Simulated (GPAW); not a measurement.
## Work function of 1T-SbSeI monolayer at several levels

Aim: the work function of both faces of 1T-SbSeI monolayer, and its spread over functionals and bases. Where a layer proves gapped, the work function hangs on where the smearing puts the Fermi level, and the band edges take its place.

Main program and level: GPAW 26.7.0; GPAW, PAW setups; layer in a repeated cell with vacuum, relaxation of atoms and in-plane cell, in the first sound run; inputs show where later runs differ.

## 1. The starting structure

The cell holds 3 atoms: 1 I, 1 Sb and 1 Se. Its edges and angles: a = 4.201 Å, b = 4.201 Å, c = 19.000 Å, α = 90.0°, β = 90.0°, γ = 120.0°. Vacuum lies along c.

## 2. Relaxation

Forces are removed first; all later runs use this geometry.

Contents of run.py:

```python
import json
import numpy as np
from ase import Atoms
from ase.filters import FrechetCellFilter
from ase.optimize import BFGS
from gpaw import GPAW, PW

slab = Atoms(
    ['I', 'Sb', 'Se'],
    positions=[
        [2.10038, 1.21265, 8.00000],
        [0.00000, 0.00000, 9.72476],
        [-0.00000, 2.42530, 10.99952]],
    cell=[[4.20075, 0.0, 0.0], [-2.10038, 3.63796, 0.0], [0.0, 0.0, 18.9995]],
    pbc=[True, True, True])

slab.calc = GPAW(mode=PW(600), xc='PBE', kpts={'size': (9, 9, 1), 'gamma': True},
                 occupations={'name': 'fermi-dirac', 'width': 0.05}, nbands='160%',
                 convergence={'density': 1e-05}, maxiter=200,
                 symmetry={'tolerance': 1e-3}, txt='slab.txt')
result = {}
# The in-plane cell is free; stress needs a cell that repeats along all three vectors
path = []
opt = BFGS(FrechetCellFilter(slab, mask=[1, 1, 0, 0, 0, 1]), maxstep=0.2)
opt.attach(lambda: path.append((slab.get_potential_energy(), slab.positions.tolist(), slab.get_forces().tolist())))
result['relaxed'] = bool(opt.run(fmax=0.02, steps=45))
result['path'] = path
result['cell'] = slab.cell.tolist()
print('in-plane lattice', slab.cell.cellpar().round(4)[[0, 1, 5]])
energy = slab.get_potential_energy()
fermi = slab.calc.get_fermi_level()
v = slab.calc.get_electrostatic_potential().mean((0, 1)) - fermi
n = slab.calc.get_pseudo_density().mean((0, 1))
L = slab.cell[2, 2]
z = np.arange(len(v)) * L / len(v)
low, high = slab.positions[:, 2].min(), slab.positions[:, 2].max()
below, above = np.interp([low - 5.8, high + 5.8], z, v)
slopes = [np.interp(x, z, np.gradient(v, z)) for x in (low - 5.8, high + 5.8)]
eps = np.array([[slab.calc.get_eigenvalues(k, s) for k in range(len(slab.calc.get_ibz_k_points()))]
                for s in range(slab.calc.get_number_of_spins())]) - fermi
top, bottom = eps[eps < 0].max(), eps[eps > 0].min()
dipole = slab.get_dipole_moment()[2]
print(f'energy {energy:.4f} eV, Fermi level {fermi:.4f} eV, dipole {dipole:.5f} e A')
print(f'potential 5.8 A off the faces, from the Fermi level: lower {below:.4f} eV, upper {above:.4f} eV')
print(f'slope of the potential there: lower {slopes[0]:.5f}, upper {slopes[1]:.5f} eV/A')
print(f'nearest levels on the mesh: {top:.4f} and {bottom:.4f} eV')
print('magnetic moment', round(slab.get_magnetic_moment(), 3))
result.update(energy=energy, fermi=fermi, dipole=dipole, below=below, above=above, slopes=slopes, edges=[top, bottom],
              z=z.tolist(), v=v.tolist(), n=n.tolist(), positions=slab.positions.tolist(),
              forces=slab.get_forces(apply_constraint=False).tolist(), moments=slab.get_magnetic_moments().tolist())
json.dump(result, open('result.json', 'w'))
```

Run with:

```
> OMP_NUM_THREADS=1 OPENBLAS_NUM_THREADS=1 python run.py
```

Output:

```text
Step          Energy          fmax
BFGS:    0       -9.857605        2.029640
BFGS:    1       -9.971394        1.686585
BFGS:    2      -10.221769        0.476751
BFGS:    3      -10.237736        0.306828
BFGS:    4      -10.246473        0.375593
BFGS:    5      -10.261651        0.427132
BFGS:    6      -10.283908        0.392952
BFGS:    7      -10.302792        0.238243
BFGS:    8      -10.311362        0.086288
BFGS:    9      -10.312530        0.030075
BFGS:   10      -10.312575        0.022373
BFGS:   11      -10.312593        0.013404
in-plane lattice [  4.1669   4.1669 120.    ]
energy -10.3126 eV, Fermi level -1.5822 eV, dipole -0.00432 e A
potential 5.8 A off the faces, from the Fermi level: lower 4.9880 eV, upper 4.9987 eV
slope of the potential there: lower -0.00281, upper -0.00278 eV/A
nearest levels on the mesh: -0.6821 and 0.5885 eV
magnetic moment 0.0
```

Wall time 7.6 min (1 thread of Arm Neoverse V2, shared host); peak memory 0.5 GiB.

Numbers from this step:

```
dipole along the normal                    : -0.004320 e·Å
levels nearest the Fermi level on the mesh : -0.6821, 0.5885 eV from the Fermi level
```

Electrostatic potential energy of an electron (without an applied field's), less the Fermi level, planar mean against z:

```csv
z (Å),"electrostatic potential energy of an electron (without an applied field's), less the Fermi level, planar mean (eV)"
0,4.99
1,4.99
2,4.99
3,4.98
4,4.98
5,4.96
6,4.63
7,-1.47
8,-9.87
9,-1.87
10,-12.1
11,-9.57
12,1.13
13,4.80
14,5.00
15,5.00
16,5.00
17,5.00
18,5.00
```

The pseudo valence density, planar mean oscillates, so the rows of the table below give means over windows of 1 Å about each position, cut where the curve ends. Its maxima inside the range that stand out by 2 % of the span (Å: e/Å³): 7.2: 0.257, 8.3: 0.274, 9.9: 1.05, 11.6: 0.251. Its minima: 7.7: 0.130, 8.8: 0.190, 11.3: 0.151.

The pseudo valence density, planar mean by z; means over each step:

z (Å), pseudo valence density, planar mean (e/Å³) and a bar:
```
        4       0.00 
        5       0.00 
        6       0.02 #
        7       0.18 ########
        8       0.21 #########
        9       0.29 ############
       10       0.72 ##############################
       11       0.26 ###########
       12       0.15 ######
       13       0.01 #
       14       0.00 
       15       0.00
```

The relaxation lowered the energy of the cell by 0.455 eV (energies extrapolated to zero smearing; the optimiser's log prints free energies). The largest force left on a free atom is 0.013 eV/Å.

## 3. Plane waves, PBE

The work function is the vacuum plateau of the electrostatic potential less the Fermi level; a dipole layer lets the two faces have plateaus of their own.

This step: GPAW, PAW setups; slab in vacuum (GPAW 26.7.0).

The cell differs from the one that the last finished run ended in (c 19.000 → 19.575 Å).

run.py, as its differences from that of step 2:

```diff
@@ -3,4 +3,2 @@
 from ase import Atoms
-from ase.filters import FrechetCellFilter
-from ase.optimize import BFGS
 from gpaw import GPAW, PW
@@ -10,21 +8,14 @@
     positions=[
-        [2.10038, 1.21265, 8.00000],
-        [0.00000, 0.00000, 9.72476],
-        [-0.00000, 2.42530, 10.99952]],
-    cell=[[4.20075, 0.0, 0.0], [-2.10038, 3.63796, 0.0], [0.0, 0.0, 18.9995]],
-    pbc=[True, True, True])
+        [2.08345, 1.20288, 8.00000],
+        [0.00000, -0.00000, 10.10730],
+        [-0.00000, 2.40576, 11.57521]],
+    cell=[[4.1669, -0.0, 0.0], [-2.08345, 3.60864, 0.0], [0.0, 0.0, 19.5752]],
+    pbc=[True, True, False])
 
-slab.calc = GPAW(mode=PW(600), xc='PBE', kpts={'size': (9, 9, 1), 'gamma': True},
+slab.calc = GPAW(mode=PW(400), xc='PBE', kpts={'size': (9, 9, 1), 'gamma': True},
                  occupations={'name': 'fermi-dirac', 'width': 0.05}, nbands='160%',
                  convergence={'density': 1e-05}, maxiter=200,
+                 poissonsolver={'dipolelayer': 'xy'},
                  symmetry={'tolerance': 1e-3}, txt='slab.txt')
 result = {}
-# The in-plane cell is free; stress needs a cell that repeats along all three vectors
-path = []
-opt = BFGS(FrechetCellFilter(slab, mask=[1, 1, 0, 0, 0, 1]), maxstep=0.2)
-opt.attach(lambda: path.append((slab.get_potential_energy(), slab.positions.tolist(), slab.get_forces().tolist())))
-result['relaxed'] = bool(opt.run(fmax=0.02, steps=45))
-result['path'] = path
-result['cell'] = slab.cell.tolist()
-print('in-plane lattice', slab.cell.cellpar().round(4)[[0, 1, 5]])
 energy = slab.get_potential_energy()
```

Output:

```text
energy -10.1754 eV, Fermi level -1.6826 eV, dipole -0.00300 e A
potential 5.8 A off the faces, from the Fermi level: lower 4.9749 eV, upper 5.0136 eV
slope of the potential there: lower -0.00004, upper 0.00008 eV/A
nearest levels on the mesh: -0.6827 and 0.5891 eV
magnetic moment 0.0
```

Elapsed: 20 s, on 1 thread; peak memory 0.22 GiB.

This step gave:

| Property | Result |
| --- | --- |
| dipole along the normal | -0.002998 e·Å |
| levels nearest the Fermi level on the mesh | -0.6827, 0.5891 eV from the Fermi level |
| upper work function | 5.014 eV |
| lower work function | 4.975 eV |
| upper ionisation energy | 5.696 eV |

Electrostatic potential energy of an electron (without an applied field's), less the Fermi level, planar mean against z:

```csv
z (Å),"electrostatic potential energy of an electron (without an applied field's), less the Fermi level, planar mean (eV)"
0,4.99
1,4.97
2,4.97
3,4.97
4,4.97
5,4.97
6,4.84
7,2.32
8,-14.0
9,-0.459
10,-13.1
11,-5.35
12,-4.08
13,4.48
14,4.98
15,5.01
16,5.01
17,5.01
18,5.01
19,5.01
```

Pseudo valence density, planar mean against z:

z (Å), pseudo valence density, planar mean (e/Å³) and a bar from the least value:
```
     0.00       0.00 
     0.61       0.00 
     1.02       0.00 
     1.63       0.00 
     2.04       0.00 
     2.65       0.00 
     3.06       0.00 
     3.67       0.00 
     4.28       0.00 
     4.69       0.00 
     5.30       0.00 
     5.71       0.00 
     6.32       0.02 #
     6.73       0.06 ##
     7.34       0.23 #######
     7.95       0.13 ####
     8.36       0.25 ########
     8.97       0.20 ######
     9.38       0.22 #######
     9.99       0.98 ##############################
    10.40       0.71 ######################
    11.01       0.33 ##########
    11.42       0.21 #######
    12.03       0.25 ########
    12.64       0.07 ##
    13.05       0.02 #
    13.66       0.00 
    14.07       0.00 
    14.68       0.00 
    15.09       0.00 
    15.70       0.00 
    16.31       0.00 
    16.72       0.00 
    17.33       0.00 
    17.74       0.00 
    18.35       0.00 
    18.76       0.00 
    19.37       0.00
```

The layer is gapped, so the Fermi level lies somewhere inside the gap, set by smearing and numerics, and these work functions are no property of the material; the band edges below the vacuum level are. The potential is flat to 8.5e-5 eV/Å where it is read, so the vacuum is wide enough.

## 4. Self-consistent run: xc = "LDA"

The same geometry under LDA, to see how far the functional moves the levels against the vacuum.

run.py, as its differences from that of step 3:

```diff
@@ -14,3 +14,3 @@
 
-slab.calc = GPAW(mode=PW(400), xc='PBE', kpts={'size': (9, 9, 1), 'gamma': True},
+slab.calc = GPAW(mode=PW(400), xc='LDA', kpts={'size': (9, 9, 1), 'gamma': True},
                  occupations={'name': 'fermi-dirac', 'width': 0.05}, nbands='160%',
```

Output:

```text
energy -11.7442 eV, Fermi level -1.9965 eV, dipole -0.00266 e A
potential 5.8 A off the faces, from the Fermi level: lower 5.2727 eV, upper 5.3075 eV
slope of the potential there: lower -0.00004, upper 0.00009 eV/A
nearest levels on the mesh: -0.6398 and 0.5461 eV
magnetic moment 0.0
```

It took 20 s on 1 thread; peak memory 0.21 GiB.

This step gave:

```yaml
dipole_along_the_normal: -0.002664 e·Å
levels_nearest_the_fermi_level_on_the_mesh: -0.6398, 0.5461 eV from the Fermi level
upper_work_function: 5.307 eV
lower_work_function: 5.273 eV
upper_ionisation_energy: 5.947 eV
```

The electrostatic potential energy of an electron (without an applied field's), less the Fermi level, planar mean by z:

```csv
z (Å),"electrostatic potential energy of an electron (without an applied field's), less the Fermi level, planar mean (eV)"
0,5.29
1,5.27
2,5.27
3,5.27
4,5.27
5,5.27
6,5.14
7,2.62
8,-13.7
9,-0.0902
10,-12.8
11,-4.97
12,-3.75
13,4.77
14,5.28
15,5.31
16,5.31
17,5.31
18,5.31
19,5.31
```

The pseudo valence density, planar mean oscillates, so the rows of the table below give means over windows of 1 Å about each position, cut where the curve ends. Its maxima inside the range that stand out by 2 % of the span (Å: e/Å³): 7.5: 0.257, 8.6: 0.277, 10.2: 1.02, 12.0: 0.246. Its minima: 8.0: 0.125, 9.2: 0.192, 11.6: 0.152.

The pseudo valence density, planar mean by z; means over each step:

z (Å), pseudo valence density, planar mean (e/Å³) and a bar:
```
        4       0.00 
        5       0.00 
        6       0.01 
        7       0.13 #####
        8       0.20 ########
        9       0.23 ##########
       10       0.72 ##############################
       11       0.34 ##############
       12       0.19 ########
       13       0.04 ##
       14       0.00 
       15       0.00
```

Force by atom:

```csv
atom,x (eV/Å),y (eV/Å),z (eV/Å),size
I1,0.000,0.000,0.377,0.377
Sb2,0.000,0.000,0.050,0.050
Se3,0.000,0.000,-0.426,0.426
```

The highest filled level lies 0.640 eV under the Fermi level, so the ionisation energy from the upper face is 5.307 + 0.640 = 5.947 eV, against 5.696 eV in the base run.

## 5. Self-consistent run: xc = "revPBE"

The same geometry under revPBE, to see how far the functional moves the levels against the vacuum.

run.py, as its differences from that of step 4:

```diff
@@ -14,3 +14,3 @@
 
-slab.calc = GPAW(mode=PW(400), xc='LDA', kpts={'size': (9, 9, 1), 'gamma': True},
+slab.calc = GPAW(mode=PW(400), xc='revPBE', kpts={'size': (9, 9, 1), 'gamma': True},
                  occupations={'name': 'fermi-dirac', 'width': 0.05}, nbands='160%',
```

Output:

```text
energy -9.4096 eV, Fermi level -1.5761 eV, dipole -0.00270 e A
potential 5.8 A off the faces, from the Fermi level: lower 4.8653 eV, upper 4.9004 eV
slope of the potential there: lower -0.00004, upper 0.00008 eV/A
nearest levels on the mesh: -0.7041 and 0.6106 eV
magnetic moment 0.0
```

Run time: 20 s. Hardware: 1 thread; peak memory 0.22 GiB.

This step gave:

```yaml
dipole_along_the_normal: -0.002699 e·Å
levels_nearest_the_fermi_level_on_the_mesh: -0.7041, 0.6106 eV from the Fermi level
upper_work_function: 4.900 eV
lower_work_function: 4.865 eV
upper_ionisation_energy: 5.605 eV
```

The highest filled level lies 0.704 eV under the Fermi level, so the ionisation energy from the upper face is 4.900 + 0.704 = 5.605 eV, against 5.696 eV in the base run.

## 6. OptPBE vdW: xc = "optPBE-vdW"

The same geometry under optPBE-vdW, to see how far the functional moves the levels against the vacuum (the van der Waals functionals take revPBE setups).

run.py, as its differences from that of step 5:

```diff
@@ -14,3 +14,3 @@
 
-slab.calc = GPAW(mode=PW(400), xc='revPBE', kpts={'size': (9, 9, 1), 'gamma': True},
+slab.calc = GPAW(mode=PW(400), xc='optPBE-vdW', kpts={'size': (9, 9, 1), 'gamma': True},
                  occupations={'name': 'fermi-dirac', 'width': 0.05}, nbands='160%',
```

Output:

```text
energy -52.2231 eV, Fermi level -1.8211 eV, dipole -0.00299 e A
potential 5.8 A off the faces, from the Fermi level: lower 5.1726 eV, upper 5.2113 eV
slope of the potential there: lower -0.00004, upper 0.00009 eV/A
nearest levels on the mesh: -0.7015 and 0.6086 eV
magnetic moment 0.0
```

Wall time 30 s (1 thread); peak memory 0.42 GiB.

Numbers from this step:

- dipole along the normal: -0.002993 e·Å
- levels nearest the Fermi level on the mesh: -0.7015, 0.6086 eV from the Fermi level
- upper work function: 5.211 eV
- lower work function: 5.173 eV
- upper ionisation energy: 5.913 eV

The highest filled level lies 0.702 eV under the Fermi level, so the ionisation energy from the upper face is 5.211 + 0.702 = 5.913 eV, against 5.696 eV in the base run.

## 7. Self-consistent run: xc = "vdW-DF2"

The same geometry under vdW-DF2, to see how far the functional moves the levels against the vacuum (the van der Waals functionals take revPBE setups).

run.py, as its differences from that of step 6:

```diff
@@ -14,3 +14,3 @@
 
-slab.calc = GPAW(mode=PW(400), xc='optPBE-vdW', kpts={'size': (9, 9, 1), 'gamma': True},
+slab.calc = GPAW(mode=PW(400), xc='vdW-DF2', kpts={'size': (9, 9, 1), 'gamma': True},
                  occupations={'name': 'fermi-dirac', 'width': 0.05}, nbands='160%',
```

Output:

```text
energy -282.6208 eV, Fermi level -1.9124 eV, dipole -0.00244 e A
potential 5.8 A off the faces, from the Fermi level: lower 5.3339 eV, upper 5.3659 eV
slope of the potential there: lower -0.00008, upper 0.00015 eV/A
nearest levels on the mesh: -0.6956 and 0.6029 eV
magnetic moment 0.0
```

The job ended after 31 s (1 thread; peak memory 0.42 GiB).

This step gave:

```yaml
dipole_along_the_normal: -0.002440 e·Å
levels_nearest_the_fermi_level_on_the_mesh: -0.6956, 0.6029 eV from the Fermi level
upper_work_function: 5.366 eV
lower_work_function: 5.334 eV
upper_ionisation_energy: 6.062 eV
```

The highest filled level lies 0.696 eV under the Fermi level, so the ionisation energy from the upper face is 5.366 + 0.696 = 6.062 eV, against 5.696 eV in the base run.

## 8. Self-consistent run: xc = "RPBE"

The same geometry under RPBE, to see how far the functional moves the levels against the vacuum.

run.py, as its differences from that of step 7:

```diff
@@ -14,3 +14,3 @@
 
-slab.calc = GPAW(mode=PW(400), xc='vdW-DF2', kpts={'size': (9, 9, 1), 'gamma': True},
+slab.calc = GPAW(mode=PW(400), xc='RPBE', kpts={'size': (9, 9, 1), 'gamma': True},
                  occupations={'name': 'fermi-dirac', 'width': 0.05}, nbands='160%',
```

Output:

```text
energy -9.3244 eV, Fermi level -1.5629 eV, dipole -0.00282 e A
potential 5.8 A off the faces, from the Fermi level: lower 4.8610 eV, upper 4.8976 eV
slope of the potential there: lower -0.00004, upper 0.00008 eV/A
nearest levels on the mesh: -0.7091 and 0.6156 eV
magnetic moment 0.0
```

Run time: 21 s. Hardware: 1 thread; peak memory 0.22 GiB.

Numbers from this step:

```
dipole along the normal                    : -0.002821 e·Å
levels nearest the Fermi level on the mesh : -0.7091, 0.6156 eV from the Fermi level
upper work function                        : 4.898 eV
lower work function                        : 4.861 eV
upper ionisation energy                    : 5.607 eV
```

The highest filled level lies 0.709 eV under the Fermi level, so the ionisation energy from the upper face is 4.898 + 0.709 = 5.607 eV, against 5.696 eV in the base run.

## 9. Real-space grid: mode = "fd"

A real-space grid is a second complete basis, so it checks the plane-wave result.

run.py, as its differences from that of step 8:

```diff
@@ -3,3 +3,3 @@
 from ase import Atoms
-from gpaw import GPAW, PW
+from gpaw import GPAW
 
@@ -14,3 +14,3 @@
 
-slab.calc = GPAW(mode=PW(400), xc='RPBE', kpts={'size': (9, 9, 1), 'gamma': True},
+slab.calc = GPAW(mode='fd', h=0.18, xc='PBE', kpts={'size': (9, 9, 1), 'gamma': True},
                  occupations={'name': 'fermi-dirac', 'width': 0.05}, nbands='160%',
```

Output:

```text
energy -10.3063 eV, Fermi level -4.9933 eV, dipole -0.00309 e A
potential 5.8 A off the faces, from the Fermi level: lower 4.9746 eV, upper 5.0120 eV
slope of the potential there: lower -0.00001, upper 0.00001 eV/A
nearest levels on the mesh: -0.6820 and 0.5885 eV
magnetic moment 0.0
```

Elapsed: 75 s, on 1 thread; peak memory 0.5 GiB.

Numbers from this step:

| Property | Result |
| --- | --- |
| dipole along the normal | -0.003091 e·Å |
| levels nearest the Fermi level on the mesh | -0.6820, 0.5885 eV from the Fermi level |
| upper work function | 5.012 eV |
| lower work function | 4.975 eV |
| upper ionisation energy | 5.694 eV |

The highest filled level lies 0.682 eV under the Fermi level, so the ionisation energy from the upper face is 5.012 + 0.682 = 5.694 eV, against 5.696 eV in the base run.

(Continued in part 2 of 2.)

[Logs are printed without paths, hosts, clocks, repeated set-up lines and the standing remarks that a program may print on its own settings, such as how far it seeks lower states.]

[Hosts, paths, dates, database ids (printed as entryN), source tags and the programs' standing remarks are cut or masked in the printed files.]
